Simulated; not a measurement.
# A CdS/ZnSe heterostructure: alignment and tunnelling, part 2 of 5

Aim: the band alignment of CdS/ZnSe and what a thin layer of the second crystal passes. The lead is CdS zinc blende(001) and the layer set into it ZnSe zinc blende(001), on a common net of side 4.059 Å (-3.4 % and +0.0 % against typed lattice constants near PBE's). Layer spacings come from each crystal relaxed along the normal on that net, and the joins take bond lengths estimated from both crystals. The first steps treat the bulk crystals alone.

PBE DFT, plane waves, PAW files (the session's first sound run).

So far. Step 3 (Band edges, strain 0.0001, crystal ZnSe zinc …): The searched edges give 1.14 eV, as on the mesh.

## 4. Relaxing along the normal, strain -0.0336, crystal CdS zinc blende(001)

System of this step: CdS. Symmetry: I-4m2, No. 119, tetragonal system. Conventional cell: a = 4.059 Å, b = 4.059 Å, c = 6.080 Å, α = 90.00°, β = 90.00°, γ = 90.00°. Nearest to Cd lie 4 S at 2.54 Å. Nearest to S lie 4 Cd at 2.54 Å. Farther neighbours and most contacts between anions are not listed.

The crystal is held to the common net and relaxed along the normal.

Contents of input.yaml:

```yaml
crystal:
  lattice:
    - [4.059, 0.0, 0.0]
    - [0.0, 4.059, 0.0]
    - [0.0, 0.0, 6.0797950052]
  atoms:
    - { symbol: Cd, position: [0.0, 0.0, 0.0] }
    - { symbol: S, position: [0.5, 0.0, 0.25] }
    - { symbol: Cd, position: [0.5, 0.5, 0.5] }
    - { symbol: S, position: [0.0, 0.5, 0.75] }
kpoints:
  mp_grid: { grid: [6, 6, 4] }
scf:
  occupations: { method: fixed }
  max_iter: 120
hamiltonian:
  xc: pbe
output: {}
relax:
  f_tol: 0.01
  max_steps: 40
  cell: { fix: [a, b, angles] }
```

The run is started by

```bash
$ dft run input.yaml --threads 4 --pin off --max-ram 10240MiB --backend cpu --events-out ev --progress --plain --runs-dir out
```

Numbers of over 12 decimals in the logs are rounded to 6 here.

Log:

```text
[...]
Crystal: 4 atoms, lattice volume = 100.168 Å³
Basis set: ecut = 420 eV, 1957 PW (Γ), exchange–correlation on 60×60×90 points (8 copies of the dense FFT grid, shifted against one another)
Bands: 32, of which v1, the nominal top of the filled ones, is band 26 counted from 1 (25 counted from 0)
Symmetry: 16 space group operations
[...]
k-points: 30 of 144 (time reversal used)
[...]
SCF iter   1: F=—  HF=-18315.613857 eV  |F-HF|=—  |Δ(HF+E_count)|=         —  Δρ=5.60e-4  dr2=3.95e-4  ethr=1.77e-3  ⟨swp⟩=4.9  Hψ=3242  notcnv=0  defer=112
[...]
SCF iter   6: F=-18315.615600 eV  HF=-18315.615600 eV  |F-HF|=1.92e-8  |Δ(HF+E_count)|=   2.54e-7  Δρ=3.39e-6  dr2=1.62e-8  ethr=1.92e-10  ⟨swp⟩=4.1  Hψ=3124  notcnv=0
SCF 1 converged in 6 iterations: F = -18315.615600 eV  dr2 = 1.62e-8
[...]
relax step   1: F+E_penalty+E_count = -18315.61559987 eV  Δ(F+E_penalty+E_count) = +0.000e0 eV  max|allowed force component| = 2.429e-17 eV/Å  Δτ_max = 0.0000 Å  P = +2.146 GPa  Ω = 100.168 Å³  fix = [a, b, alpha, beta, gamma]  reactions: a +2.536, b +2.536 GPa  (6 SCF iters, dr2 threshold 1.00e-7 eV, accepted)
Crystal: 4 atoms, lattice volume = 101.583 Å³
Basis set: ecut = 420 eV, 1989 PW (Γ), exchange–correlation on 60×60×90 points (8 copies of the dense FFT grid, shifted against one another)
[...]
SCF iter   5: F=-18315.622172 eV  HF=-18315.622171 eV  |F-HF|=2.31e-7  |Δ(HF+E_count)|=   1.78e-6  Δρ=1.37e-5  dr2=1.36e-7  ethr=7.69e-10  ⟨swp⟩=4.1  Hψ=3125  notcnv=0
SCF 2 converged in 5 iterations: F = -18315.622172 eV  dr2 = 1.36e-7
relax step   2: F+E_penalty+E_count = -18315.62217159 eV  Δ(F+E_penalty+E_count) = -6.572e-3 eV  max|allowed force component| = 7.980e-17 eV/Å  Δτ_max = 0.0000 Å  P = +1.241 GPa  Ω = 101.583 Å³  energy of the carried Pulay correction = -3.197e-4 eV  fix = [a, b, alpha, beta, gamma]  reactions: a +1.762, b +1.762 GPa  (5 SCF iters, dr2 threshold 4.00e-7 eV, accepted)
Crystal: 4 atoms, lattice volume = 101.823 Å³
[...]
SCF iter   4: F=-18315.622270 eV  HF=-18315.622270 eV  |F-HF|=6.25e-8  |Δ(HF+E_count)|=   2.84e-7  Δρ=7.17e-6  dr2=5.15e-8  ethr=1.89e-10  ⟨swp⟩=2.9  Hψ=3474  notcnv=0
SCF 3 converged in 4 iterations: F = -18315.622270 eV  dr2 = 5.15e-8
relax step   3: F+E_penalty+E_count = -18315.62226999 eV  Δ(F+E_penalty+E_count) = -9.839e-5 eV  max|allowed force component| = 1.058e-16 eV/Å  Δτ_max = 0.0000 Å  P = +1.093 GPa  Ω = 101.823 Å³  energy of the carried Pulay correction = -3.734e-4 eV  fix = [a, b, alpha, beta, gamma]  reactions: a +1.637, b +1.637 GPa  (4 SCF iters, dr2 threshold 9.84e-8 eV, accepted)
[...]
SCF iter   6: F=-18315.622612 eV  HF=-18315.622612 eV  |F-HF|=3.64e-12  |Δ(HF+E_count)|=  2.84e-10  Δρ=6.11e-8  dr2=3.85e-12  ethr=1.00e-12  ⟨swp⟩=4.5  Hψ=3202  notcnv=0
SCF 4 converged in 6 iterations: F = -18315.622612 eV  dr2 = 3.85e-12
relax step   4: F+E_penalty+E_count = -18315.62261194 eV  Δ(F+E_penalty+E_count) = -3.420e-4 eV  max|allowed force component| = 1.050e-16 eV/Å  Δτ_max = 0.0000 Å  P = +1.091 GPa  Ω = 101.823 Å³  fix = [a, b, alpha, beta, gamma]  reactions: a +1.636, b +1.636 GPa  stress off target by 1.21e-3 GPa on what of the cell is left free  SCF on the basis re-selected at this cell (its energy is not comparable with the rows above)  (6 SCF iters)
basis re-selected at this cell: Δ(F+E_penalty+E_count) = -3.420e-4 eV, ΔP = -0.001 GPa vs the last step (what re-selecting the basis moved, of the pressure what is left beyond the Pulay correction that the steps carried, after the strain that the cell walked since its last selection, with what the two solves' SCF thresholds leave and, on support functions, any second-order correction that the steps lacked; it is no m [...]
SCF converged after 6 iterations
Free energy (F): -18315.622612 eV
[...]
Internal energy: -18315.622612 eV  (E = F + TS)
E sigma→0 (E₀):  -18315.622612 eV
Fermi energy:    6.625450 eV
[...]
--- Stress (GPa, compression-positive) ---
        1.636160       0.000000       0.000000
        0.000000       1.636160       0.000000
        0.000000       0.000000       0.001207
  P = ⅓ Tr σ = 1.0912 GPa (10.912 kbar)
--- Relaxed structure (3 steps of the walk, 3 accepted, 1 SCFs on fresh bases) ---
[...]
cell:  # Å, volume = 101.8233 Å³
    - [4.059, 0.0, 0]
    - [0.0, 4.059, 0]
    - [0, 0, 6.180292]
  atoms:
    - { symbol: Cd, position: [0, 0, 0] }
    - { symbol: S, position: [0.5, 0, 0.25] }
    - { symbol: Cd, position: [0.5, 0.5, 0.5] }
    - { symbol: S, position: [0, 0.5, 0.75] }
```

The job ended after 5.2 s (4 threads of Intel Xeon Platinum 8124M at 3.00GHz (Skylake/Cascade Lake), shared host; peak memory 0.49 GiB).

The steps of the relaxation:

| step | energy less that of the first step (eV) | largest force component (eV/Å) | pressure (GPa) | volume (Å³) |
| --- | --- | --- | --- | --- |
| 1 | 0.0000 | 0.0000 | 2.15 | 100.17 |
| 2 | -0.0066 | 0.0000 | 1.24 | 101.58 |
| 3 | -0.0067 | 0.0000 | 1.09 | 101.82 |
| 4* | -0.0070 | 0.0000 | 1.09 | 101.82 |

Relaxation steps marked * repeat the geometry before them on a plane-wave basis chosen anew for their cell, so energy and pressure can jump there.

The run keeps the 16 symmetry operations that it works with, so distortions that break them were not tested.

| conventional cell, symmetrised | before | after | change |
| --- | --- | --- | --- |
| a (Å) | 4.059 | 4.059 | +0.0 % |
| b (Å) | 4.059 | 4.059 | +0.0 % |
| c (Å) | 6.080 | 6.180 | +1.7 % |
| volume (Å³/atom) | 25.04 | 25.46 | +1.7 % |

Final coordinates:

```xyz
4
Lattice="4.0590 0.0000 0.0000 0.0000 4.0590 0.0000 0.0000 0.0000 6.1803" Properties=species:S:1:pos:R:3 pbc="T T T"
Cd    0.0000    0.0000    0.0000
S     2.0295    0.0000    1.5451
Cd    2.0295    2.0295    3.0901
S     0.0000    2.0295    4.6352
```

This step gave:

```
free energy  : -18315.6226 eV
Fermi energy : 6.625 eV
pressure     : 1.091 GPa
```

The cell grew by 1.7 % in volume.

## 5. Band edges, strain -0.0336, crystal CdS zinc blende(001)

The band edges of the next crystal.

input.yaml: that of step 4 with these lines changed.

```diff
@@ -4,3 +4,3 @@
     - [0.0, 4.059, 0.0]
-    - [0.0, 0.0, 6.0797950052]
+    - [0.0, 0.0, 6.1802923546]
   atoms:
@@ -12,2 +12,3 @@
   mp_grid: { grid: [6, 6, 4] }
+  band_path: { path: [VBM, CBM], npoints: 24 }
 scf:
@@ -17,6 +18,7 @@
   xc: pbe
-output: {}
-relax:
-  f_tol: 0.01
-  max_steps: 40
-  cell: { fix: [a, b, angles] }
+output:
+  eigenvalues: true
+checkpoint:
+  write: CdS.run
+  compress: false
+  write_wavefunctions: false
```

Log:

```text
[...]
Crystal: 4 atoms, lattice volume = 101.823 Å³
Basis set: ecut = 420 eV, 1989 PW (Γ)
Bands: 32, of which v1, the nominal top of the filled ones, is band 26 counted from 1 (25 counted from 0)
Symmetry: 16 space group operations
[...]
k-points: 30 of 144 (time reversal used)
[...]
SCF iter   1: F=—  HF=-18315.621135 eV  |F-HF|=—  |Δ(HF+E_count)|=         —  Δρ=5.57e-4  dr2=4.48e-4  ethr=1.77e-3  ⟨swp⟩=4.9  Hψ=3248  notcnv=0  defer=113
[...]
SCF iter   6: F=-18315.622673 eV  HF=-18315.622673 eV  |F-HF|=3.67e-8  |Δ(HF+E_count)|=   2.89e-7  Δρ=4.02e-6  dr2=2.34e-8  ethr=1.92e-10  ⟨swp⟩=8.1  Hψ=3671  notcnv=0
SCF 1 converged in 6 iterations: F = -18315.622673 eV  dr2 = 2.34e-8
[...]
SCF converged after 6 iterations
Free energy (F): -18315.622673 eV
[...]
Internal energy: -18315.622673 eV  (E = F + TS)
E sigma→0 (E₀):  -18315.622673 eV
Fermi energy:    6.625480 eV
[...]
--- Band table (eV; the first three rows and the last of 30) ---
  k-point 0: bands = [... 22 lower, 4.9666, 6.3758, 6.6255, 6.6255, 7.6206, 10.3434, 11.2584, 13.1048, ... 2 higher]
  k-point 1: bands = [... 22 lower, 5.1779, 5.3834, 6.3364, 6.3364, 8.6798, 10.4373, 11.2702, 12.5307, ... 2 higher]
  k-point 2: bands = [... 22 lower, 5.7208, 5.7208, 5.7208, 5.7208, 9.9946, 9.9946, 11.6334, 11.6334, ... 2 higher]
  k-point 29: bands = [... 22 lower, 4.4135, 4.4135, 4.4433, 4.4433, 11.6499, 11.6499, 11.8068, 11.8068, ... 2 higher]
```

Elapsed: 5.6 s, on 4 threads; peak memory 0.46 GiB; 21 s of CPU time.

This step gave:

```yaml
free_energy: -18315.6227 eV
gap_on_the_k_mesh: 0.9951 eV
gap_on_path: 0.9951 eV, by band count; negative where bands overlap
```

Levels at VBM (eV): -7.73, -7.69, -7.69, -7.48, -7.38, -7.38, -7.28, -7.25, -7.19, -6.94, -4.19, -1.66, -1.66, -0.25, 0.00, 0.00, 1.00, 3.72, 4.63, 6.48, 6.49, 6.49.

The searched edges give 0.995 eV, as on the mesh.

## 6. Transmission through the layer, stack CdS 12 / ZnSe 2, barrier thickness 3.21 Å

This step: PBE DFT, plane waves, PAW files; ballistic transmission by layer matching, the first crystal as both leads.

System of this step: CdS (12) / ZnSe (2). The cell holds 14 atoms: 6 Cd, 6 S, 1 Zn and 1 Se. Cell: a = 4.059 Å, b = 4.059 Å, c = 21.551 Å, α = 84.6°, β = 84.6°, γ = 90.0°. Regions: 0: CdS, 12 atoms (6 Cd and 6 S); 1: ZnSe, 2 atoms (1 Zn and 1 Se). The structure's axis is c.

The layer is set into the first crystal, whose middle serves as both leads. T(E) is solved over a window about the lead's gap, at the wavevectors (0, 0).

Contents of input.yaml:

```yaml
crystal:
  lattice:
    - [4.059, 0.0, 0.0]
    - [0.0, 4.059, 0.0]
    - [2.0295, 2.0295, 21.3585372764]
  atoms:
    - { symbol: Cd, position: [0.0, 0.0, 0.0] }
    - { symbol: S, position: [0.4638300819, -0.0361699181, 0.0723398362] }
    - { symbol: Cd, position: [0.4276601638, 0.4276601638, 0.1446796725] }
    - { symbol: S, position: [-0.1085097543, 0.3914902457, 0.2170195087] }
    - { symbol: Cd, position: [-0.1446796725, -0.1446796725, 0.2893593449] }
    - { symbol: S, position: [0.3191504094, -0.1808495906, 0.3616991811] }
    - { symbol: Cd, position: [0.2829804913, 0.2829804913, 0.4340390174] }
    - { symbol: S, position: [-0.2531894268, 0.2468105732, 0.5063788536] }
    - { symbol: Cd, position: [-0.2893593449, -0.2893593449, 0.5787186898] }
    - { symbol: S, position: [0.174470737, -0.325529263, 0.6510585261] }
    - { symbol: Cd, position: [0.1383008189, 0.1383008189, 0.7233983623] }
    - { symbol: S, position: [-0.3978690993, 0.1021309007, 0.7957381985] }
    - { symbol: Zn, position: [-0.4247534316, -0.4247534316, 0.8495068632] }
    - { symbol: Se, position: [0.0417547316, -0.4582452684, 0.9164905369] }
kpoints:
  mp_grid: { grid: [6, 6, 1] }
scf:
  occupations: { method: fermi_dirac, width: 0.02585 }
  max_iter: 120
hamiltonian:
  xc: pbe
output:
  eigenvalues: true
  transmission:
    leads: [[5, 7]]
    kpoints: [[0.0, 0.0]]
    e_range: [-2.0, 2.5]
    de: 0.06
  write_potential: true
  write_density: true
  volumetric_format: npy
```

Log:

```text
Warning: crystal.symmetry: narrowed to the stabiliser of the k-point mesh — unitary ops 4 → 1; excluded 3 operations that carry a point of the 6×6×1 mesh (shift [0, 0, 0]) off the mesh (the run samples exactly the mesh kpoints.mp_grid names, as under crystal.symmetry.detect: false, and its converged state has the mesh's symmetry, not the crystal's; ε∞, the Born charges and the force constants of a linear response (`dielectric:` by the response, `phonons.method: dfpt`) are averaged over those of the crystal's operations that the state keeps within a tolerance, where `mesh_tensors`, `unaveraged_element` or `gamma_mean_max_change_ev_ang2` stands beside them; [rest of the remark cut]
[...]
Crystal: 14 atoms, lattice volume = 351.892 Å³
Basis set: ecut = 420 eV, 6883 PW (Γ)
Bands: 111, of which v1, the nominal top of the filled ones, is band 92 counted from 1 (91 counted from 0)
Symmetry: 1 space group operations
k-points: 20 of 36 (time reversal used)
[...]
SCF iter   1: F=—  HF=-63736.350548 eV  |F-HF|=—  |Δ(HF+E_count)|=         —  Δρ=6.52e-4  dr2=3.99e-3  ethr=1.77e-3  ⟨swp⟩=6.0  Hψ=7907  notcnv=0  defer=54
[...]
SCF iter   8: F=-63736.355313 eV  HF=-63736.355313 eV  |F-HF|=1.06e-8  |Δ(HF+E_count)|=   1.59e-7  Δρ=1.74e-6  dr2=1.69e-8  ethr=5.43e-11  ⟨swp⟩=9.1  Hψ=8147  notcnv=0
SCF 1 converged in 8 iterations: F = -63736.355313 eV  dr2 = 1.69e-8
[...]
transmission: 4 of 27 steps passed
transmission: 12 of 27 steps passed
transmission: 20 of 27 steps passed
transmission: 27 of 27 steps passed
SCF converged after 8 iterations
Free energy (F): -63736.355313 eV
[...]
Internal energy: -63736.355313 eV  (E = F + TS)
E sigma→0 (E₀):  -63736.355313 eV
Entropy (-TS):   -0.000000 eV (-0.000 meV/atom)
Fermi energy:    7.225982 eV
[...]
--- Band table (eV; the first three rows and the last of 20) ---
  k-point 0: bands = [... 88 lower, 6.3616, 6.3756, 6.6989, 6.8361, 7.5965, 8.8591, 8.9442, 10.1050, ... 15 higher]
  k-point 1: bands = [... 88 lower, 6.1693, 6.3093, 6.3667, 6.6393, 8.6026, 9.0568, 9.3150, 10.3462, ... 15 higher]
  k-point 2: bands = [... 88 lower, 6.0066, 6.0758, 6.2075, 6.4444, 9.3273, 9.4839, 9.7300, 9.9228, ... 15 higher]
  k-point 19: bands = [... 88 lower, 4.6233, 4.6669, 4.8141, 4.9346, 9.9039, 10.2090, 10.2590, 10.4462, ... 15 higher]
--- Transmission ---
  basis      : 145 plane waves across, 27 finite elements along
  points     : 1, as listed
  energies   : 76 from -2.000000 to 2.500000 eV about the Fermi level, 0.060000 eV apart; the leads are filled to 0.000000 eV, and channels, transmission and decay are at -0.020000 eV
  crystal 0  : S1Cd1, at the sites [5, 7], period 3.0901 Å, over 18.54 Å; its Hamiltonian steps by up to 5.2 meV
    offset         : up to 0.0000 Å between an atom of the period and one for which it stands
    channels       : 0.000000e0 a spin
    conductance    : none, the energies end too early or step too widely for 300 K: set another output.transmission.e_range or a lower de, or, where they end at an eighth of basis.ecutwfc, a higher one
    slowest decay  : 0.0902 /Å at (0.0000, 0.0000)
  junction   : crystal 0 to crystal 0, 10.74 to 29.01 Å
    transmission   : 0.000000e0 a spin
[...]
```

Elapsed: 20 s, on 4 threads; peak memory 1.5 GiB.

This step gave:

```
free energy                                     : -63736.3553 eV
Fermi energy                                    : 7.226 eV
potential step in the lower lead                : 5.2 meV
slowest decay in the lead, at its filling level : 0.0902 Å⁻¹
```

One spin. The transmission, mean over the listed wavevectors by energy, zero at the Fermi level:

energy (eV), transmission, mean over the listed wavevectors and a bar:
```
   -2.000       1.55 ############################
   -1.820       1.61 #############################
   -1.580       1.65 ##############################
   -1.460       1.65 ##############################
   -1.400       1.65 ##############################
   -1.220       1.62 #############################
   -0.980       1.30 ########################
   -0.800       0.41 #######
   -0.620       0.00 
   -0.380       0.00 
   -0.200       0.00 
   -0.020       0.00 
    0.220       0.00 
    0.400       0.86 ################
    0.580       0.95 #################
    0.820       0.97 ##################
    1.000       0.97 ##################
    1.180       0.97 ##################
    1.420       0.97 ##################
    1.600       0.97 ##################
    1.780       0.97 ##################
    2.020       0.97 ##################
    2.200       0.97 ##################
    2.380       0.97 ##################
```

Lower lead, k parallel (0, 0); values up to 1.5 1/Å, a degenerate pair printed once or twice; energies at which all values exceed this have no row. Table of Im kz of the slowest decaying states by energy, zero at the Fermi level:

| energy (eV) | decay 1 (Å⁻¹) | decay 2 (Å⁻¹) | decay 3 (Å⁻¹) | decay 4 (Å⁻¹) |
| --- | --- | --- | --- | --- |
| -2.00 | 1.16 | - | - | - |
| -1.82 | 1.15 | 1.49 | 1.49 | - |
| -1.64 | 1.14 | 1.48 | 1.48 | - |
| -1.46 | 1.13 | 1.47 | 1.47 | - |
| -1.28 | 1.12 | 1.46 | 1.46 | - |
| -1.10 | 1.11 | 1.45 | 1.45 | - |
| -0.92 | 0.0211 | 1.10 | 1.44 | 1.44 |
| -0.74 | 0.0748 | 1.09 | 1.43 | 1.43 |
| -0.56 | 0.0943 | 0.155 | 0.155 | 1.07 |
| -0.38 | 0.102 | 0.236 | 0.236 | 1.06 |
| -0.20 | 0.101 | 0.290 | 0.290 | 1.04 |
| -0.02 | 0.0902 | 0.331 | 0.331 | 1.02 |
| 0.16 | 0.0665 | 0.363 | 0.363 | 1.01 |
| 0.34 | 0.390 | 0.390 | 0.983 | 1.37 |
| 0.52 | 0.412 | 0.412 | 0.960 | 1.36 |
| 0.70 | 0.430 | 0.430 | 0.935 | 1.35 |
| 0.88 | 0.446 | 0.446 | 0.908 | 1.34 |
| 1.06 | 0.458 | 0.458 | 0.856 | 0.903 |
| 1.24 | 0.469 | 0.469 | 0.784 | 0.916 |
| 1.42 | 0.477 | 0.477 | 0.731 | 0.906 |
| 1.60 | 0.484 | 0.682 | 0.890 | 1.29 |
| 1.78 | 0.489 | 0.489 | 0.635 | 0.869 |
| 1.96 | 0.492 | 0.492 | 0.587 | 0.844 |
| 2.14 | 0.494 | 0.494 | 0.537 | 0.818 |
| 2.32 | 0.484 | 0.494 | 0.494 | 0.788 |
| 2.50 | 0.424 | 0.493 | 0.493 | 0.757 |

Lower lead, k parallel (0, 0). Table of Re kz of states that move upwards by energy, zero at the Fermi level:

| energy (eV) | channel 1 (Å⁻¹) | channel 2 (Å⁻¹) | channel 3 (Å⁻¹) |
| --- | --- | --- | --- |
| -2.000 | -0.689 | -0.689 | -0.268 |
| -1.820 | -0.605 | -0.605 | -0.234 |
| -1.580 | -0.505 | -0.505 | -0.187 |
| -1.400 | -0.434 | -0.434 | -0.151 |
| -1.220 | -0.362 | -0.362 | -0.111 |
| -0.980 | -0.258 | -0.258 | -0.0411 |
| -0.800 | -0.157 | -0.157 | - |
| -0.620 | - | - | - |
| -0.380 | - | - | - |
| -0.200 | - | - | - |
| -0.020 | - | - | - |
| 0.220 | - | - | - |
| 0.400 | 0.0560 | - | - |
| 0.580 | 0.104 | - | - |
| 0.820 | 0.153 | - | - |
| 1.000 | 0.187 | - | - |
| 1.180 | 0.220 | - | - |
| 1.420 | 0.263 | - | - |
| 1.600 | 0.295 | - | - |
| 1.780 | 0.327 | - | - |
| 2.020 | 0.371 | - | - |
| 2.200 | 0.405 | - | - |
| 2.380 | 0.440 | - | - |

At the listed wavevectors the lead's channels close after -0.74 eV and open again at +0.34 eV (grid energies). At +0.54 eV, 0.2 eV over the upper of these grid energies, the mean transmission is 0.94, and at -0.94 eV it is 0.81. In the worse lead the potential repeats within 5.2 meV, which the program lets pass.

[end of part 2 of 5]

[Logs are printed without paths, hosts, clocks, repeated set-up lines and the standing remarks that a program may print on its own settings, such as how far it seeks lower states.]

[Hosts, paths, dates, database ids (printed as entryN), source tags and the programs' standing remarks are cut or masked in the printed files.]
